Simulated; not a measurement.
**Simulated XPS, UPS and emission spectra of MnH12C8S2N2O2**

Wanted: projected DOS of MnH12C8S2N2O2, weighted into photoemission and X-ray emission spectra, at several levels of theory.

Program: an electronic-structure code. Level of theory: DFT, PBE, plane-wave PAW, default files, scalar-relativistic, in the first sound run; inputs show where later runs differ. Results are calculated unless marked as measured.

**1. The structure**

The cell holds 27 atoms: 1 Mn, 2 S, 2 O, 2 N, 8 C and 12 H. Cell: a = 5.914 Å, b = 8.252 Å, c = 8.426 Å, α = 108.4°, β = 98.3°, γ = 96.4°.

**2. The base run**

The base run gives the projected DOS, from which the spectra are built. The DOS is taken on a denser mesh than the density.

File input.yaml:

```yaml
crystal:
  lattice:
    - [5.914007, 0.0, 0.0]
    - [-0.922498, 8.20048, 0.0]
    - [-1.221846, -2.819028, 7.845904]
  atoms:
    - { symbol: Mn, position: [0.5, 0.5, 0.5], spin: 4.0 }
    - { symbol: S, position: [0.14632, 0.287929, 0.240535] }
    - { symbol: S, position: [0.85368, 0.712071, 0.759465] }
    - { symbol: O, position: [0.525467, 0.697941, 0.36162] }
    - { symbol: O, position: [0.474533, 0.302059, 0.63838] }
    - { symbol: "N", position: [0.26063, 0.620057, 0.644734] }
    - { symbol: "N", position: [0.73937, 0.379943, 0.355266] }
    - { symbol: C, position: [0.508328, 0.862313, 0.174647] }
    - { symbol: C, position: [0.491672, 0.137687, 0.825353] }
    - { symbol: C, position: [0.15738, 0.785066, 0.296133] }
    - { symbol: C, position: [0.84262, 0.214934, 0.703867] }
    - { symbol: C, position: [0.406153, 0.774584, 0.285097] }
    - { symbol: C, position: [0.593847, 0.225416, 0.714903] }
    - { symbol: C, position: [0.087923, 0.657388, 0.692074] }
    - { symbol: C, position: [0.912077, 0.342612, 0.307926] }
    - { symbol: H, position: [0.676556, 0.826707, 0.152778] }
    - { symbol: H, position: [0.323444, 0.173293, 0.847222] }
    - { symbol: H, position: [0.388102, 0.830737, 0.052648] }
    - { symbol: H, position: [0.611898, 0.169263, 0.947352] }
    - { symbol: H, position: [0.528458, 0.003582, 0.237507] }
    - { symbol: H, position: [0.471542, 0.996418, 0.762493] }
    - { symbol: H, position: [0.127692, 0.919597, 0.321633] }
    - { symbol: H, position: [0.872308, 0.080403, 0.678367] }
    - { symbol: H, position: [0.05104, 0.709099, 0.170012] }
    - { symbol: H, position: [0.94896, 0.290901, 0.829988] }
    - { symbol: H, position: [0.102066, 0.734143, 0.391733] }
    - { symbol: H, position: [0.897934, 0.265857, 0.608267] }
magnetization:
  spin_polarized: true
kpoints:
  mp_grid: { grid: [4, 4, 4] }
  band_path:
    path:
      - [[0.0, 0.0, 0.0], [0.0, -0.5, 0.0]]
      - [[-0.5, 0.0, 0.0], [0.0, 0.0, 0.0], [0.0, 0.0, -0.5]]
      - [[0.5, 0.5, -0.5], [0.0, 0.0, 0.0], [0.5, 0.0, -0.5]]
      - [[0.0, 0.5, -0.5], [0.0, 0.0, 0.0], [0.5, -0.5, 0.0]]
    npoints: 8
scf:
  occupations: { method: fermi_dirac, width: 0.02 }
  n_extra_bands: 40
hamiltonian:
  xc: pbe
  pseudopotentials: { kind: paw }
output:
  forces: true
  stress: true
  dos:
    projected:
      site_lists:
        Mn: [0]
        S: [1, 2]
        O: [3, 4]
        "N": [5, 6]
        C: [7, 8, 9, 10, 11, 12, 13, 14]
        H: [15, 16, 17, 18, 19, 20, 21, 22, 23, 24, 25, 26]
    de: 0.05
    e_range: [-36, 12]
    nscf_kmesh: { grid: [6, 6, 6] }
  fatbands: true
```

Started as:

```sh
> dft run input.yaml --threads 4 --pin off --max-ram 12288MiB --backend cpu --events-out ev --progress --plain --runs-dir out
```

Numbers of over 12 decimals in the logs are rounded to 6 here.

Log:

```text
scf.n_extra_bands = 40 over 47 filled bands (N_el = 93.0): the run solves 87 bands
Engine: dft, x86_64-unknown-linux-gnu
Pseudopotentials: kind: paw
Pseudopotential: Mn, paw, valence charge 15, recommended cutoff 420 eV (normal), Mn.paw
Pseudopotential: S, paw, valence charge 6, recommended cutoff 420 eV (normal), S.paw
Pseudopotential: O, paw, valence charge 6, recommended cutoff 420 eV (normal), O.paw
Pseudopotential: N, paw, valence charge 5, recommended cutoff 420 eV (normal), N.paw
Pseudopotential: C, paw, valence charge 4, recommended cutoff 420 eV (normal), C.paw
Pseudopotential: H, paw, valence charge 1, recommended cutoff 420 eV (normal), H.paw
Functional definition: PBE
  parameter kappa = 0.804
  parameter beta = 0.066725
  exchange = pbe_x(kappa = kappa, mu = beta*pi^2/3)
  correlation = pbe_c(beta = beta)
Crystal: 27 atoms, lattice volume = 380.508 Å³
Basis set: ecut = 420 eV, 7407 PW (Γ), exchange–correlation on 80×120×120 points (8 copies of the dense FFT grid, shifted against one another)
Bands: 87, of which v1, the nominal top of the filled ones, is band 47 counted from 1 (46 counted from 0)
Symmetry: 2 space group operations
Space group: P-1 (ITA 2), of the structure as read, at distance tolerance 7.2e-5 Å
Magnetic group: BNS 2.4 (UNI 4), of the structure as read, at distance tolerance 7.2e-5 Å
k-points: 36 of 64
Non-local potential: Mn, projectors of the file, l = 0: 3, l = 1: 2, l = 2: 3, l = 3: 1
Non-local potential: S, projectors of the file, l = 0: 2, l = 1: 2, l = 2: 2
Non-local potential: O, projectors of the file, l = 0: 2, l = 1: 2, l = 2: 1
Non-local potential: N, projectors of the file, l = 0: 2, l = 1: 2, l = 2: 1
Non-local potential: C, projectors of the file, l = 0: 2, l = 1: 2, l = 2: 1
Non-local potential: H, projectors of the file, l = 0: 2, l = 1: 1
PAW form: soft (Blöchl's): semilocal exchange-correlation on the pseudo side does not see the compensation charge
PAW one-centre angular grid: Mn, 590 points (default); XC on 64 Gauss nodes
PAW one-centre angular grid: S, 110 points (default); XC on 64 Gauss nodes
PAW one-centre angular grid: O, 110 points (default); XC on 64 Gauss nodes
PAW one-centre angular grid: N, 110 points (default); XC on 64 Gauss nodes
PAW one-centre angular grid: C, 110 points (default); XC on 64 Gauss nodes
PAW one-centre angular grid: H, 110 points (default); XC on 64 Gauss nodes
Initial density: superposition of atomic densities (chi_scale 0.1, normalization cell, long waves kept (reshape's long-wave potential 0.21 eV rms))
Starting moments: Σ|m| = 4 μB on 1 of 27 sites
Initial wavefunctions: pseudopotential atomic-orbital guess
Functional: x = pbe(κ = 0.804, μ = 0.219515), c = pbe(β = 0.066725)
SCF iter   1: F=—  HF=-9820.934113 eV  |F-HF|=—  |Δ(HF+E_count)|=         —  Δρ=7.05e-2 (↑7.05e-2 ↓6.61e-2)  dr2=8.11e1  dr2_m=1.56e-1  M=3.842 μB ∫|m|=4.116 μB  β_m=0.30  ethr=3.10e-3  ⟨swp⟩=5.4  Hψ=27632  notcnv=0  defer=1099
Mixer restart at iter 1: flushing history
preconditioner: auto → Kerker (q_TF=auto, 2.157 Å⁻¹)  [metal: Δε(μ)=0.003 eV  Ē_g=14.198 eV  σ=0.020 eV  W_gap=0.04  n_scr=62 (ndim 8)  ℏωp=16.7 eV  f_vac=0.100  D(μ)=17.53/eV (n_scr^D=154)]
spin=Collinear: Kerker preconditioning applied to the charge; magnetization (m = ρ↑ − ρ↓) channel mixes plain (no charge-response kernel on spin).
SCF iter   2: F=—  HF=-9812.320247 eV  |F-HF|=—  |Δ(HF+E_count)|=    8.61e0  Δρ=4.08e-2 (↑4.08e-2 ↓3.39e-2)  dr2=2.10e1  dr2_m=8.18e-1  M=5.000 μB ∫|m|=5.002 μB  β_m=0.39  ethr=3.10e-3  ⟨swp⟩=3.4  Hψ=12250  notcnv=0  defer=2310
preconditioner: auto → Resta (q_TF=auto, 2.157 Å⁻¹)  ε∞=2.4  [insulator: Δε(μ)=0.883 eV  Ē_g=14.088 eV  σ=0.020 eV  W_gap=1.00  n_scr=62 (ndim 8)  ℏωp=16.7 eV  f_vac=0.087  D(μ)=0.00/eV (n_scr^D=0)  ε∞_Penn≈2.4]
spin=Collinear: Resta preconditioning applied to the charge; magnetization (m = ρ↑ − ρ↓) channel mixes plain (no charge-response kernel on spin).
SCF iter   3: F=—  HF=-9806.550123 eV  |F-HF|=—  |Δ(HF+E_count)|=    5.77e0  Δρ=2.04e-2 (↑2.04e-2 ↓1.64e-2)  dr2=5.18e0  dr2_m=1.74e-1  M=5.000 μB ∫|m|=5.005 μB  β_m=0.47  ethr=3.10e-3  ⟨swp⟩=2.1  Hψ=10645  notcnv=0  defer=2482
SCF iter   4: F=—  HF=-9804.995857 eV  |F-HF|=—  |Δ(HF+E_count)|=    1.55e0  Δρ=5.62e-3 (↑5.58e-3 ↓5.62e-3)  dr2=6.36e-1  dr2_m=3.44e-3  M=5.000 μB ∫|m|=5.011 μB  β_m=0.54  ethr=3.10e-3  ⟨swp⟩=2.5  Hψ=8740  notcnv=0  defer=2482
SCF iter   5: F=—  HF=-9804.945862 eV  |F-HF|=—  |Δ(HF+E_count)|=   5.00e-2  Δρ=4.11e-3 (↑4.11e-3 ↓3.03e-3)  dr2=1.98e-1  dr2_m=2.64e-3  M=5.000 μB ∫|m|=5.011 μB  β_m=0.53  ethr=6.84e-4  ⟨swp⟩=3.0  Hψ=10370  notcnv=0  defer=2444
SCF iter   6: F=—  HF=-9804.959206 eV  |F-HF|=—  |Δ(HF+E_count)|=   1.33e-2  Δρ=1.67e-3 (↑1.27e-3 ↓1.67e-3)  dr2=3.45e-2  dr2_m=6.49e-4  M=5.000 μB ∫|m|=5.011 μB  β_m=0.64  ethr=2.13e-4  ⟨swp⟩=2.1  Hψ=9467  notcnv=0  defer=2444
SCF iter   7: F=—  HF=-9804.975074 eV  |F-HF|=—  |Δ(HF+E_count)|=   1.59e-2  Δρ=7.58e-4 (↑6.14e-4 ↓7.58e-4)  dr2=7.52e-3  dr2_m=4.05e-4  M=5.000 μB ∫|m|=5.011 μB  β_m=0.67  ethr=3.71e-5  ⟨swp⟩=2.5  Hψ=9302  notcnv=0  defer=2444
SCF iter   8: F=—  HF=-9804.975711 eV  |F-HF|=—  |Δ(HF+E_count)|=   6.37e-4  Δρ=4.85e-4 (↑3.00e-4 ↓4.85e-4)  dr2=2.13e-3  dr2_m=1.19e-4  M=5.000 μB ∫|m|=5.011 μB  β_m=0.62  ethr=8.08e-6  ⟨swp⟩=2.0  Hψ=10134  notcnv=0  defer=2442
SCF iter   9: F=—  HF=-9804.975506 eV  |F-HF|=—  |Δ(HF+E_count)|=   2.04e-4  Δρ=1.99e-4 (↑1.99e-4 ↓1.33e-4)  dr2=1.94e-4  dr2_m=6.44e-5  M=5.000 μB ∫|m|=5.011 μB  β_m=0.65  ethr=2.29e-6  ⟨swp⟩=2.1  Hψ=9762  notcnv=0  defer=2439
SCF iter  10: F=—  HF=-9804.975493 eV  |F-HF|=—  |Δ(HF+E_count)|=   1.32e-5  Δρ=5.24e-5 (↑5.24e-5 ↓4.21e-5)  dr2=3.53e-5  dr2_m=7.74e-7  M=5.000 μB ∫|m|=5.011 μB  β_m=0.62  ethr=2.09e-7  ⟨swp⟩=2.0  Hψ=9308  notcnv=0  defer=2438
SCF iter  11: F=—  HF=-9804.975518 eV  |F-HF|=—  |Δ(HF+E_count)|=   2.50e-5  Δρ=2.95e-5 (↑2.95e-5 ↓1.72e-5)  dr2=6.39e-6  dr2_m=4.92e-7  M=5.000 μB ∫|m|=5.011 μB  β_m=0.58  ethr=3.80e-8  ⟨swp⟩=2.0  Hψ=9411  notcnv=0  defer=2438
SCF iter  12: F=—  HF=-9804.975515 eV  |F-HF|=—  |Δ(HF+E_count)|=   2.51e-6  Δρ=7.28e-6 (↑7.28e-6 ↓5.97e-6)  dr2=7.07e-7  dr2_m=6.14e-8  M=5.000 μB ∫|m|=5.011 μB  β_m=0.77  ethr=6.87e-9  ⟨swp⟩=2.0  Hψ=8040  notcnv=0  defer=2438
SCF iter  13: F=—  HF=-9804.975515 eV  |F-HF|=—  |Δ(HF+E_count)|=   6.91e-7  Δρ=4.89e-6 (↑4.89e-6 ↓2.81e-6)  dr2=1.64e-7  dr2_m=1.74e-8  M=5.000 μB ∫|m|=5.011 μB  β_m=0.75  ethr=7.60e-10  ⟨swp⟩=2.0  Hψ=8374  notcnv=0  defer=2438
SCF iter  14: F=-9804.975515 eV  HF=-9804.975515 eV  |F-HF|=5.18e-9  |Δ(HF+E_count)|=   9.49e-8  Δρ=1.09e-6 (↑1.09e-6 ↓6.38e-7)  dr2=1.05e-8  dr2_m=8.02e-10  M=5.000 μB ∫|m|=5.011 μB  ethr=1.08e-10  ⟨swp⟩=12.9  Hψ=48783  notcnv=0
SCF 1 converged in 14 iterations: F = -9804.975515 eV  dr2 = 1.05e-8
  greatest PAW one-centre occupation: 1.004 electrons in one spin orbital (limit 2), on the Mn atom at site 0 (counted from 0), in its partial waves of l = 1
NSCF: frozen V_eff on 60 k-points
NSCF: frozen V_eff on 112 k-points
SCF converged after 14 iterations
Magnetization: 5.0000 μB (49.0000 up, 44.0000 down)
Absolute magnetization: 5.0113 μB (∫|ρ↑−ρ↓|, with the PAW one-centre terms)
Spin contamination: 0.0065 ħ² per cell (⟨S²⟩ above its minimum at these occupations)
Per-site moments (μB) at R_I (Å): [(4.052967, 0.877267), (0.018007, 0.671628), (0.018007, 0.671628), (0.017977, 0.511807), (0.017977, 0.511807), (0.00696438, 0.489475), (0.00696438, 0.489475), (0.000687308, 0.450815), (0.000687308, 0.450815), (0.000285103, 0.450414), (0.000285103, 0.450414), (0.0038286, 0.511807), (0.0038286, 0.511807), (0.012015, 0.489475), (0.012015, 0.489475), (4.6918680980207805e-5, 0.450815), (4 [...]
Free energy (F): -9804.975515 eV
Harris-Foulkes:  -9804.975515 eV  (|F-HF|=5.18e-9)
Internal energy: -9804.975515 eV  (E = F + TS)
E sigma→0 (E₀):  -9804.975515 eV
Fermi energy:    1.586914 eV
--- Per-component energies (eV) ---
  E_band       = -1015.659193
  E_kinetic    = 1996.685882
  E_local      = -9310.787676  (includes V_loc(G=0)·N_el)
  E_nonlocal   = 741.249363
  E_hartree    = 3653.394769
  E_xc         = -1053.626291
  E_vxc        = -1256.169976  (∫ρ·V_xc dr)
  E_paw        = -3881.302162  (= ΣΔE_a)
  E_vpaw       = -493.421520  (= ΣTr[D̂ρ^β])
  E_aug_tail   = -0.011171  (compensation charges beyond the density's cutoff)
  E_ewald      = -1950.578229
  E_smearing   = -0.000000  (= −TS)
  E_closure    = 0.000000  (closes the sum)
  Σ components = -9804.975515   (vs F -9804.975515, Δ=0.00e0)
--- Forces (eV/Å), atoms counted from 1 ---
  atom   1  Mn     0.00000000     0.00000000     0.00000000
  atom   2  S      0.27552340     0.01109825    -0.02710624
  atom   3  S     -0.27552340    -0.01109825     0.02710624
  atom   4  O     -0.18390014     0.17622905    -0.13165603
  atom   5  O      0.18390014    -0.17622905     0.13165603
  atom   6  N     -0.00700007    -0.02317448    -0.09741674
  atom   7  N      0.00700007     0.02317448     0.09741674
  atom   8  C      0.01156238     0.01580287    -0.00606547
  atom   9  C     -0.01156238    -0.01580287     0.00606547
  atom  10  C     -0.00230116    -0.03624450     0.01096482
  atom  11  C      0.00230116     0.03624450    -0.01096482
  atom  12  C      0.15098760    -0.23867806     0.16139102
  atom  13  C     -0.15098760     0.23867806    -0.16139102
  atom  14  C      0.48420225    -0.05948570    -0.15723586
  atom  15  C     -0.48420225     0.05948570     0.15723586
  atom  16  H      0.01051511    -0.00147376     0.01836614
  atom  17  H     -0.01051511     0.00147376    -0.01836614
  atom  18  H     -0.00063718     0.02147729    -0.00456249
  atom  19  H      0.00063718    -0.02147729     0.00456249
  atom  20  H      0.01351633     0.02367275    -0.02009235
  atom  21  H     -0.01351633    -0.02367275     0.02009235
  atom  22  H      0.02920613    -0.02444176    -0.03706684
  atom  23  H     -0.02920613     0.02444176     0.03706684
  atom  24  H     -0.02471097     0.01832920     0.01443362
  atom  25  H      0.02471097    -0.01832920    -0.01443362
  atom  26  H      0.00489311    -0.01659547     0.00915411
  atom  27  H     -0.00489311     0.01659547    -0.00915411
  max |Σ_I F_I| component: 0.00e0 eV/Å
--- Stress (GPa, compression-positive) ---
       -0.667324       0.327123      -0.015673
        0.327123      -0.440279       0.025158
       -0.015673       0.025157      -0.430674
  P = ⅓ Tr σ = -0.5128 GPa (-5.128 kbar)
--- Band table (eV; the first three rows and the last of 72) ---
  k-point 0 ↑: bands = [... 43 lower, -1.0951, -1.0754, -0.4863, -0.1910, 0.1227, 0.7923, 3.0055, 3.0555, ... 36 higher]
  k-point 1 ↑: bands = [... 43 lower, -1.1139, -1.0790, -0.4772, -0.1861, 0.1327, 0.8219, 2.9635, 3.0643, ... 36 higher]
  k-point 2 ↑: bands = [... 43 lower, -1.1340, -1.0823, -0.4673, -0.1816, 0.1422, 0.8512, 2.9316, 3.0667, ... 36 higher]
  k-point 35 ↓: bands = [... 43 lower, -0.5207, 2.3485, 2.7075, 2.8731, 3.0166, 3.4854, 3.5624, 4.0946, ... 36 higher]
```

Run time: 3.7 min. Hardware: 4 threads of Intel Xeon Platinum 8259CL at 2.50GHz (Skylake/Cascade Lake), shared host; peak memory 3.5 GiB; 14 min of CPU time.

Numbers from this step:

```
free energy                                    : -9804.9755 eV
Fermi energy                                   : 1.587 eV
magnetization                                  : 5 μB
absolute magnetization                         : 5.011 μB
symmetry operations                            : 2
pressure                                       : -0.5128 GPa
gap on the k-mesh                              : 1.490 eV
zero of energy                                 : valence-band maximum
share of occupied states in no projected shell : 0.0099 of the occupied states in the window
gap on the path                                : 1.490 eV
least direct gap on the path                   : 1.501 eV
valence top on path                            : 0 eV
```

Electronic bands along the path, in eV, zero at the valence-band maximum; # counts the bands kept:

```tsv
point	up #32	up #33	up #34	up #35	down #28	down #29	down #30	down #31
Γ	-1.34	-1.04	-0.73	-0.06	-1.88	-1.37	-1.29	1.52
halfway	-1.34	-1.05	-0.71	-0.04	-1.87	-1.37	-1.29	1.55
X	-1.34	-1.07	-0.69	-0.01	-1.84	-1.37	-1.30	1.59
jump to Y	-1.47	-1.07	-0.63	-0.48	-1.51	-1.48	-1.39	1.50
halfway	-1.30	-1.15	-0.72	-0.27	-1.66	-1.43	-1.40	1.67
Γ	-1.34	-1.04	-0.73	-0.06	-1.88	-1.37	-1.29	1.52
halfway	-1.33	-1.04	-0.72	-0.03	-1.86	-1.37	-1.28	1.51
Z	-1.32	-1.03	-0.71	0.00	-1.84	-1.37	-1.27	1.50
jump to R2	-1.45	-1.07	-0.64	-0.48	-1.53	-1.48	-1.37	1.50
halfway	-1.31	-1.15	-0.71	-0.26	-1.66	-1.44	-1.40	1.68
Γ	-1.34	-1.04	-0.73	-0.06	-1.88	-1.37	-1.29	1.52
halfway	-1.30	-1.14	-0.72	-0.27	-1.61	-1.42	-1.41	1.70
T2	-1.38	-1.07	-0.66	-0.49	-1.53	-1.48	-1.30	1.49
jump to U2	-1.34	-1.05	-0.74	-0.04	-1.86	-1.37	-1.29	1.62
halfway	-1.34	-1.04	-0.72	-0.05	-1.89	-1.37	-1.29	1.54
Γ	-1.34	-1.04	-0.73	-0.06	-1.88	-1.37	-1.29	1.52
halfway	-1.31	-1.16	-0.72	-0.27	-1.61	-1.43	-1.40	1.71
V2	-1.38	-1.08	-0.67	-0.48	-1.53	-1.47	-1.30	1.50
```

Of the projections kept (Mn s, Mn d, S s, S p, O s, O p, N s, N p, C s, C p, H s, not projected), the largest for each band there; the rest of the weight can lie on other orbitals:

```tsv
point	up #32	up #33	up #34	up #35	down #28	down #29	down #30	down #31
Γ	S p 0.73	S p 0.55	Mn d 0.51	Mn d 0.49	O p 0.51	S p 0.61	S p 0.73	Mn d 0.53
X	S p 0.72	S p 0.54	Mn d 0.50	Mn d 0.48	S p 0.62	S p 0.58	S p 0.72	Mn d 0.57
Y	S p 0.74	S p 0.54	Mn d 0.43	Mn d 0.61	S p 0.67	S p 0.67	S p 0.75	Mn d 0.72
Γ	S p 0.73	S p 0.55	Mn d 0.51	Mn d 0.49	O p 0.51	S p 0.61	S p 0.73	Mn d 0.53
Z	S p 0.72	S p 0.54	Mn d 0.50	Mn d 0.48	S p 0.61	S p 0.62	S p 0.72	Mn d 0.50
R2	S p 0.73	S p 0.53	Mn d 0.45	Mn d 0.61	S p 0.68	S p 0.67	S p 0.74	Mn d 0.72
```

The DOS has structure finer than the step of the table below, so its rows give means over 1 eV, whole bins alone (the curve runs from -23.5 to 10.5 eV). Peaks (eV: height): total -22.0: 40, -14.9: 39.3, -14.2: 31.5, -7.0: 46.4; C 2p -7.2: 14.4, -7.0: 25.4, -5.3: 13.0, -4.4: 10.7; O 2p -7.2: 5.83, -7.0: 7.33, -4.5: 7.64, -2.1: 6.70; S 3p -4.4: 2.20, -2.1: 2.79, -1.4: 10.8, -1.1: 3.82; N 2p -5.5: 2.77, -5.1: 3.67, -4.4: 4.80, -1.4: 3.98.

* holds the states left over by the projection beside any projected weight of its own. The DOS by E, zero at the valence-band maximum; means over each step; 7 of 13 lines; values in states/eV/cell:

```tsv
E (eV)	total	C 2p	O 2p	S 3p	N 2p	H 1s	Mn 3d
-23	0	0	0	0	0	0	0
-22	4.00	0.591	0.243	2.8e-4	6.4e-4	0.0343	0.00571
-21	0	0	0	0	0	0	0
-20	0	0	0	0	0	0	0
-19	0	0	0	0	0	0	0
-18	4.00	0.408	6.9e-4	0.0732	0.378	0.00285	0.00984
-17	0	0	0	0	0	0	0
-16	0	0	0	0	0	0	0
-15	4.00	0.736	0.0336	2.0e-4	2.9e-4	0.805	0.00162
-14	4.00	1.29	8.3e-4	0.141	0.00283	0.00321	0.00710
-13	4.00	0.737	0.0418	2.1e-4	4.0e-4	1.17	2.2e-4
-12	0	0	0	0	0	0	0
-11	0	0	0	0	0	0	0
-10	0	0	0	0	0	0	0
-9	4.00	0.862	1.02	0.00694	0.0243	0.666	0.0247
-8	1.27	0.342	0.140	0.0982	0.197	0.0906	0.0208
-7	14.7	6.68	2.28	0.823	0.750	1.75	0.179
-6	5.53	1.94	0.327	0.702	0.911	0.828	0.150
-5	17.3	7.91	1.77	0.987	2.29	3.42	0.203
-4	5.20	2.24	0.789	0.523	1.09	0.436	0.0485
-3	2.14	0.185	0.302	0.388	0.199	0.0168	0.963
-2	8.66	0.865	2.25	2.07	0.868	0.0878	2.27
-1	5.26	0.104	0.252	2.84	1.06	0.0130	0.903
0	0.947	0.0187	0.0381	0.186	0.118	0.00179	0.500
1	0.106	0.0231	0.00356	0.00227	0.00229	0.00331	0.0666
2	6.37	2.13	0.923	0.109	0.0624	0.496	2.43
3	2.79	0.394	0.202	0.0680	0.119	0.127	1.59
4	8.27	2.63	0.0299	0.706	1.87	0.623	0.286
5	7.44	1.01	0.0273	0.885	0.438	1.00	0.199
6	7.71	0.926	0.0267	0.482	0.117	1.40	0.0316
7	11.4	1.76	0.0744	0.251	0.103	2.33	0.0264
8	10.0	1.46	0.0458	0.148	0.0771	1.67	0.0225
9	8.34	1.07	0.0280	0.0808	0.0490	1.15	0.00579
```

Simulated valence spectra by photon energy, shown to 13 eV, since a deeper line would dwarf them at some energies; the 100 % can be that line's tail at the edge; this run's widths, added to any smearing of the DOS itself: Gaussian 0.2 eV, Lorentzian 0.1 eV. Intensity against binding energy, zero at the valence-band maximum; values in % of the maximum within 13 eV:

```tsv
binding energy (eV)	21.2 eV	40.8 eV	1486.7 eV	2150 eV	5950 eV
-1.0	0.194	0.235	0.329	0.257	0.141
-0.5	0.319	0.404	0.623	0.476	0.243
0.0	2.48	3.88	7.76	5.79	2.78
0.5	4.79	8.20	13.6	10.00	4.64
1.0	9.24	8.40	17.5	12.8	4.78
1.5	30.8	21.9	49.8	37.7	15.1
2.0	36.6	50.2	45.4	32.6	13.5
2.5	11.5	17.3	21.7	15.2	5.92
3.0	6.95	10.4	15.1	11.0	5.40
3.5	1.83	1.93	1.47	1.15	0.675
4.0	7.46	6.77	2.72	2.16	1.23
4.5	96.9	89.5	25.1	19.0	9.37
5.0	67.4	52.9	23.7	21.0	16.2
5.5	87.1	67.5	37.7	34.7	29.2
6.0	15.7	14.7	33.7	34.2	36.2
6.5	-	5.41	10.4	10.7	11.2
7.0	-	91.4	96.4	96.9	98.0
7.5	-	31.2	40.6	40.9	41.9
8.0	-	3.03	4.92	5.00	5.21
8.5	-	1.49	2.30	2.24	2.04
9.0	-	22.8	42.5	40.6	33.4
9.5	-	4.87	8.92	8.55	7.24
10.0	-	0.651	1.14	1.10	0.979
10.5	-	0.366	0.668	0.656	0.607
11.0	-	0.282	0.573	0.571	0.545
11.5	-	0.265	0.622	0.624	0.608
12.0	-	0.319	0.843	0.849	0.826
12.5	-	0.613	1.66	1.65	1.53
```

Maxima picked by a test of local sharpness, so broad peaks and shoulders can be missing; peaks within 0.45 eV of a curve's cut are left out. Valence peaks, by row, the first 40 of 61 rows:

```tsv
photon energy (eV)	binding energy (eV)	height (% of the maximum within 13 eV)	main shell	its share (%)
21.2	5.364	96.86	C 2p	55.04
21.2	4.514	100	C 2p	46.55
21.2	2.764	14.25	O 2p	28.59
21.2	2.114	42.62	O 2p	43.87
21.2	1.414	37.11	S 3p	50.5
21.2	0.7143	8.681	O 2p	27.93
40.8	22.06	37.32	O 2s	44.36
40.8	18.01	35.76	N 2s	39.12
40.8	14.96	38.4	C 2s	56.55
40.8	14.26	28.54	C 2p	55.57
40.8	13.21	35.06	C 2s	54.51
40.8	9.164	41.67	O 2p	45.58
40.8	7.064	100	C 2p	51.14
40.8	5.414	71.68	C 2p	54.31
40.8	4.514	92.77	C 2p	37.25
40.8	2.764	21.5	Mn 3d	41.61
40.8	2.164	59.23	O 2p	53.2
40.8	1.414	25.29	N 2p	64.43
40.8	0.7143	13.78	Mn 3d	47.21
1487	22.06	297.5	O 2s	89.17
1487	18.01	164.7	N 2s	65.09
1487	14.96	117.9	C 2s	71.78
1487	14.26	268	S 3s	89.18
1487	13.21	77.17	C 2s	96.49
1487	9.164	77.61	O 2s	55.55
1487	7.064	100	S 3s	43.76
1487	5.964	35.81	S 3s	53.33
1487	5.464	38.1	N 2s	27.65
1487	5.264	37.84	N 2s	28.64
1487	4.514	25.7	S 3p	41.41
1487	2.814	27.84	Mn 3d	56.28
1487	2.164	49.66	Mn 3d	46.11
1487	1.414	59.66	S 3p	85.48
2150	22.06	291.9	O 2s	89.76
2150	18.01	159.9	N 2s	64.59
2150	14.96	112.1	C 2s	70.49
2150	14.26	303.9	S 3s	91.17
2150	13.21	72.13	C 2s	96.38
2150	9.164	74.09	O 2s	57.48
2150	7.064	100	S 3s	50.73
```

(Part 1 of 4 ends here.)

[Logs are printed without paths, hosts, clocks, repeated set-up lines and the standing remarks that a program may print on its own settings, such as how far it seeks lower states.]

[Hosts, paths, dates, database ids (printed as entryN), source tags and the programs' standing remarks are cut or masked in the printed files.]

[Maps of the electrostatic potential energy from the program leave out the sawtooth potential of an applied field or a dipole correction, so their vacuum need not be flat; work functions include it.]

[Peak lists hold at most the 14 tallest peaks of each spectrum; further lines can be left out.]
